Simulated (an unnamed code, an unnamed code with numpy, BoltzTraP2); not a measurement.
# GeCl2 (invented, CdI2 type): Seebeck coefficient, 600 K against p-type doping, fitted and tested on a withheld row

System: GeCl2 (invented, CdI2 type), 1 Ge and 2 Cl in the cell, space group P-3m1. Cell as run: a = 3.852, b = 3.852, c = 6.281 Å, angles 90.0, 90.0, 120.0°, 3 atoms. From the study “Band extrema and thermoelectric coefficients of GeCl2 (invented, CdI2 type)”.

Method: DFT PBEsol, scalar-relativistic, plane waves, PAW (unnamed code). Settings shared by all rows: cutoff 420 eV. At 300 K and 1e18 cm⁻³ the holes give a Lorenz number of 2.57e-8 V²/K², against 1.86e-8 for one parabolic band: non-parabolic or further bands raise it, and so does an edge that the interpolation resolves poorly, so the value is rough. Semilocal functionals usually give gaps that are too small, and light masses that are too light along with them. Spin–orbit coupling is left out, which can shift and split bands of the heavier elements. The structure was built on a prototype and is not known to exist; its stability against other structures was not tested. If the crystal is layered, the relaxed spacing and all that follows from it lack the dispersion forces that bind the layers.

Boltzmann transport in rigid bands with a constant relaxation time, without phonon drag. Mean of the diagonal.

The table, with one value held back:

| p-type doping (cm⁻³) | Seebeck coefficient, 600 K (μV/K) |
| --- | --- |
| 1.000e17 | 988.4 |
| 1.000e18 | 790.1 |
| 3.000e18 | 695.4 |
| 1.000e19 | ? |
| 3.000e19 | 498.0 |
| 1.000e20 | 396.5 |
| 3.000e20 | 307.8 |
| 1.000e21 | 218.7 |

What Seebeck coefficient, 600 K should the row at p-type doping = 1.000e19 cm⁻³ hold? Fit a suitable law to the other rows.

**Law.** For a non-degenerate semiconductor the Seebeck coefficient moves by (k/e) ln 10 = 198 μV/K for each decade of carriers, a straight line in log10 n. Only rows with |S| over 200 μV/K (a picked bound, near the onset of degeneracy) and past any maximum of |S| are used. In symbols, S = c0 + c1 log10 n, with Seebeck coefficient, 600 K in μV/K.

**Fit.** Least squares on 7 rows: the means are 19.2044 for log10 n and 556.414 for the value; the sums about the means are Sxx = 12.39 and Sxy = -2400.76. So c1 = Sxy/Sxx = -193.765 and c0 = 556.414 − c1 × 19.2044 = 4277.56.

| p-type doping (cm⁻³) | log10 n | computed | fit | computed − fit |
| --- | --- | --- | --- | --- |
| 1.000e17 | 17 | 988.4 | 983.56 | 4.84 |
| 1.000e18 | 18 | 790.1 | 789.79 | 0.31 |
| 3.000e18 | 18.477 | 695.4 | 697.36 | -1.96 |
| 3.000e19 | 19.477 | 498.0 | 503.60 | -5.60 |
| 1.000e20 | 20 | 396.5 | 402.26 | -5.76 |
| 3.000e20 | 20.477 | 307.8 | 309.83 | -2.03 |
| 1.000e21 | 21 | 218.7 | 208.50 | 10.20 |

The slope is -194 μV/K a decade, 98 % of the non-degenerate 198.

**Prediction.** At p-type doping = 1.000e19 cm⁻³, log10 n = 19, so the law predicts 596.03 μV/K. The computed value is 591.9 μV/K, 4.13 below the prediction (0.7 % of it). The row lies between fitted rows, so this is an interpolation. The miss is smaller than the rms residual of the fit, 5.35.

Wall times in the study that this comes from, which may hold more runs than are used here (unnamed code, PBEsol, GeCl2, 3 atoms, cutoff 420 eV), all on 2 threads of Arm Neoverse V2, shared host:

| run | k-mesh | dense mesh | runs | wall time |
| --- | --- | --- | --- | --- |
| SCF | 6×6×4 | – | 1 | 1.3 s |
| cell relaxation | 6×6×4 | – | 1 | 4.7 s |
| cell relaxation | 9×9×6 | – | 2 | 7 to 9.3 s each |
| SCF, dense-mesh levels and bands, from a saved state | 9×9×6 | 18×18×10 | 1 | 10 s |
| SCF and states at listed k-points, from a saved state | 9×9×6 | – | 3 | 2.7 to 5.8 s each |

[Hosts, paths, dates, database ids (printed as entryN), source tags and the programs' standing remarks are cut or masked in the printed files.]
